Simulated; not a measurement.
# Al(100) / 3 layers Fe(100) / Al(100): resistance against film thickness, part 3 of 3

How does the resistance across the layers grow with the film in Al(100) / 3 layers Fe(100) / Al(100)?

unnamed code; plane-wave DFT, LDA, PAW files, collinear spin; ballistic transport by layer matching (Landauer), zero bias.

So far. Step 6 (With 10 layers, k-mesh 13×13×1, film layers 10): The conductance of the junction is 3.1e14 S/m², 4.4 % under the 3.2e14 S/m² of the last finished run, within the error estimates, leads' steps apart, of 10 and 10 %. The estimate from the leads' steps, 4600 %, is larger still.

### 8. With 5 layers

A repeat with a changed input, to see how far the result depends on it.

This step: plane-wave DFT, LDA, PAW files, collinear spin; ballistic transport by layer matching (Landauer), zero bias; changed: scf.occupations.method = "cold", scf.occupations.width = 0.15, basis.ecutwfc = "250 eV", basis.ecutrho_ratio = 6.

System of this step: Al(100) / 5 layers Fe(100) / Al(100). The cell holds 13 atoms: 8 Al and 5 Fe. Its edges and angles: a = 2.862 Å, b = 2.862 Å, c = 23.466 Å, α = 86.5°, β = 86.5°, γ = 90.0°. It derives from Al and Fe. Regions: lead, 8 atoms (8 Al); films, 5 atoms (5 Fe). The structure is stacked along c, and the current runs across the ab planes.

input.yaml reads:

```yaml
crystal:
  lattice:
    - [2.862347037, 0.0, 0.0]
    - [0.0, 2.862347037, 0.0]
    - [1.4311735185, 1.4311735185, 23.378940028]
  atoms:
    - { symbol: Al, position: [0.9783567497, 0.9783567497, 0.0432865005] }
    - { symbol: Al, position: [0.4350702492, 0.4350702492, 0.1298595016] }
    - { symbol: Al, position: [0.8917837487, 0.8917837487, 0.2164325027] }
    - { symbol: Al, position: [0.3484972481, 0.3484972481, 0.3030055037] }
    - { symbol: Fe, position: [0.8114831983, 0.8114831983, 0.3770336034], spin: 3.0 }
    - { symbol: Fe, position: [0.2807415991, 0.2807415991, 0.4385168017], spin: 3.0 }
    - { symbol: Fe, position: [0.75, 0.75, 0.5], spin: 3.0 }
    - { symbol: Fe, position: [0.2192584009, 0.2192584009, 0.5614831983], spin: 3.0 }
    - { symbol: Fe, position: [0.6885168017, 0.6885168017, 0.6229663966], spin: 3.0 }
    - { symbol: Al, position: [0.1515027519, 0.1515027519, 0.6969944963] }
    - { symbol: Al, position: [0.6082162513, 0.6082162513, 0.7835674973] }
    - { symbol: Al, position: [0.0649297508, 0.0649297508, 0.8701404984] }
    - { symbol: Al, position: [0.5216432503, 0.5216432503, 0.9567134995] }
magnetization:
  spin_polarized: true
kpoints:
  mp_grid: { grid: [13, 13, 2] }
hamiltonian:
  xc: lda
scf:
  occupations: { method: cold, width: 0.15 }
output:
  transmission:
    leads: [[0, 1]]
    kmesh: [26, 26]
    e_range: [-0.27, 0.27]
    de: 0.036
  write_potential: true
  write_density: true
  volumetric_format: npy
basis:
  ecutwfc: "250 eV"
  ecutrho_ratio: 6
```

Launch:

```sh
> dft run input.yaml --threads 4 --pin off --max-ram 8192MiB --backend cpu --events-out ev --progress --plain --runs-dir out
```

Numbers of over 12 decimals in the logs are rounded to 6 here.

Output:

```text
Warning: basis.ecutwfc = 250 eV is below the records' recommended 420 eV, and the density's cutoff is lower with it unless basis.ecutrho_ratio is high enough to keep the records' density cutoff: compare with a run at a higher cutoff
Warning: basis.ecutrho_ratio = 6 (ecutrho = 1500 eV) is below the records' recommended 1680 eV
[...]
Crystal: 13 atoms, lattice volume = 191.544 Å³
Basis set: ecut = 250 eV, 1745 PW (Γ)
Bands: 73, of which v1, the nominal top of the filled ones, is band 52 counted from 1 (51 counted from 0)
Symmetry: 4 space group operations
k-points: 98 of 338
[...]
Starting moments: Σ|m| = 15 μB on 5 of 13 sites
[...]
SCF iter   1: F=—  HF=-26188.660645 eV  |F-HF|=—  |Δ(HF+E_count)|=         —  Δρ=8.00e-2 (↑8.00e-2 ↓3.15e-2)  dr2=7.63e0  dr2_m=3.66e0  M=10.115 μB ∫|m|=10.550 μB  β_m=0.30  ethr=3.10e-3  ⟨swp⟩=7.5  Hψ=57611  notcnv=0  defer=17
[...]
SCF iter  10: F=—  HF=-26186.669260 eV  |F-HF|=—  |Δ(HF+E_count)|=         —  Δρ=8.97e-4 (↑8.97e-4 ↓7.35e-4)  dr2=1.97e-2  dr2_m=4.40e-4  M=11.566 μB ∫|m|=12.331 μB  β_m=0.63  ethr=3.37e-7  ⟨swp⟩=1.1  Hψ=14589  notcnv=0  defer=1565
[...]
iteration 10: the input's own smearing fills from here on; a Gaussian of 0.15 eV has filled iterations ahead of it
SCF iter  11: F=—  HF=-26186.671858 eV  |F-HF|=—  |Δ(HF+E_count)|=   2.60e-3  S|Δr|=    0.00e0  Δρ=3.80e-3 (↑1.77e-3 ↓3.80e-3)  dr2=9.44e-2  dr2_m=2.21e-3  M=11.548 μB ∫|m|=12.315 μB  β_m=0.25  ethr=3.37e-7  ⟨swp⟩=2.2  Hψ=22956  notcnv=0  defer=1565  recentre
[...]
SCF iter  20: F=-26186.669051 eV  HF=-26186.669051 eV  |F-HF|=2.63e-8  |Δ(HF+E_count)|=   1.29e-8  S|Δr|=    0.00e0  Δρ=1.46e-6 (↑6.08e-7 ↓1.46e-6)  dr2=2.72e-8  dr2_m=7.74e-10  M=11.590 μB ∫|m|=12.359 μB  ethr=9.62e-11  ⟨swp⟩=8.2  Hψ=48057  notcnv=0
SCF 1 converged in 20 iterations: F = -26186.669051 eV  dr2 = 2.72e-8
[...]
transmission: 1062 of 10614 steps passed
transmission: 2127 of 10614 steps passed
[...]
transmission: 10614 of 10614 steps passed
this state was not tested for a lower state beside it, because cold or Methfessel-Paxton smearing, or corrected tetrahedra, fill the levels in a way that the test cannot read (fill_not_monotonic; see scf.lower_state_search)
SCF converged after 20 iterations
Magnetization: 11.5903 μB (57.7951 up, 46.2049 down)
Absolute magnetization: 12.3625 μB (∫|ρ↑−ρ↓|, with the PAW one-centre terms)
[...]
Per-site moments (μB) at R_I (Å): [(-0.00242051, 1.180718), (0.00573806, 1.180718), (0.00279625, 1.180718), (-0.046951, 1.098508), (2.138482, 1.024020), (2.509611, 1.024020), (2.514905, 1.024020), (2.509611, 1.024020), (2.138482, 1.024020), (-0.046951, 1.098508), (0.00279625, 1.180718), (0.00573806, 1.180718), (-0.00242051, 1.180718)]
Free energy (F): -26186.669051 eV
[...]
Internal energy: -26186.691131 eV  (E = F + TS)
E sigma→0 (E₀):  -26186.676411 eV
Entropy (-TS):   0.022081 eV (1.699 meV/atom)
Fermi energy:    10.591064 eV
[...]
--- Band table (eV; the first three rows and the last of 196) ---
  k-point 0 ↑: bands = [... 48 lower, 9.5047, 9.5053, 9.7632, 9.9023, 9.9465, 10.0596, 10.0601, 10.1981, ... 17 higher]
  k-point 1 ↑: bands = [... 48 lower, 9.5094, 9.5100, 9.7852, 9.8955, 10.0957, 10.0962, 10.1085, 10.1984, ... 17 higher]
  k-point 2 ↑: bands = [... 48 lower, 9.5217, 9.7000, 9.7199, 9.8059, 9.9528, 10.0214, 10.1694, 10.1719, ... 17 higher]
  k-point 97 ↓: bands = [... 48 lower, 10.6057, 10.7823, 10.8648, 10.9389, 11.0634, 11.3223, 11.8458, 11.9058, ... 17 higher]
--- Transmission ---
  basis      : 45 plane waves across, 29 finite elements along
  points     : 183, standing for a mesh of 26 x 26
[...]
filled         : 1.0 meV under the level at which it is neutral
    channels       : 1.628698e0 up, 1.628698e0 down
[...]
slowest decay  : 0.0198 /Å at (0.5000, 0.4615)
  junction   : crystal 0 to crystal 0, 0.70 to 22.05 Å
    transmission   : 5.157368e-1 up, 2.322565e-1 down
[...]
resistance     : 2.0595e-3 Ω µm² beyond half of each lead's own
```

Run time: 53 s. Hardware: 4 threads of AMD EPYC 9R45, shared host; peak memory 1.2 GiB.

Residual by cycle:

cycle, log10 residual and a bar from the least value:
```
        1        0.9 ###########################
        3        1.7 ##############################
        4        1.4 #############################
        6       -1.6 ###################
        8       -3.5 #############
       10       -1.7 ###################
       11       -1.0 #####################
       13       -3.1 ###############
       15       -3.5 #############
       17       -5.1 ########
       18       -5.4 #######
       20       -7.6
```

The run finished with changed settings (scf.occupations.method = "cold", scf.occupations.width = 0.15, basis.ecutwfc = "250 eV" and basis.ecutrho_ratio = 6); it serves as a test.

Side by side:

```csv
quantity,this run,sound run,difference
free energy (eV),-26186.67,-26202.49,15.8
energy at zero smearing (eV),-26186.68,-26202.34,15.7
Fermi energy (eV),10.591,10.606,-0.0152
magnetization (μB),11.590,10.495,1.10
absolute magnetization (μB),12.362,11.157,1.21
step of the lead's potential (meV),11.8,13,-1.20
ballistic conductance of the lead (S/m²),1.542e15,1.541e15,8.0e11
lead conductance per cell (G₀),1.6307,1.6298,8.5e-4
conductance of the junction (S/m²),3.554e14,3.446e14,1.1e13
junction conductance per cell (G₀),0.37576,0.36439,0.0114
```

One result that differs is the absolute magnetization, 12.4 μB against 11.2 μB.

### 9. Results

```yaml
area_resistance_3_layers: 1.60 fΩ m²
area_resistance_5_layers: 2.16 fΩ m²
area_resistance_6_layers: 2.30 fΩ m²
area_resistance_8_layers: 2.25 fΩ m²
area_resistance_10_layers: 2.41 fΩ m²
```

**Reading.** The stack adds 1.6 fΩ m² with 3 layers and 2.4 fΩ m² with 10. From 5 layers on no step exceeds the two runs' error estimates together, as expected where only the two interfaces scatter; half the mean, 1.1 fΩ m², is a rough coherent figure for one interface. Atoms sit on ideal sites and aren't relaxed. One magnetic start was tried, and the two spins conduct in parallel without mixing. The program's error estimate for the conductance, leads' steps apart, is near 11 %. The program's estimate of the error from the leads' steps alone runs to 4600 %, although the steps are small; only longer leads would test it.

[Logs are printed without paths, hosts, clocks, repeated set-up lines and the standing remarks that a program may print on its own settings, such as how far it seeks lower states.]

[Hosts, paths, dates, database ids (printed as entryN), source tags and the programs' standing remarks are cut or masked in the printed files.]
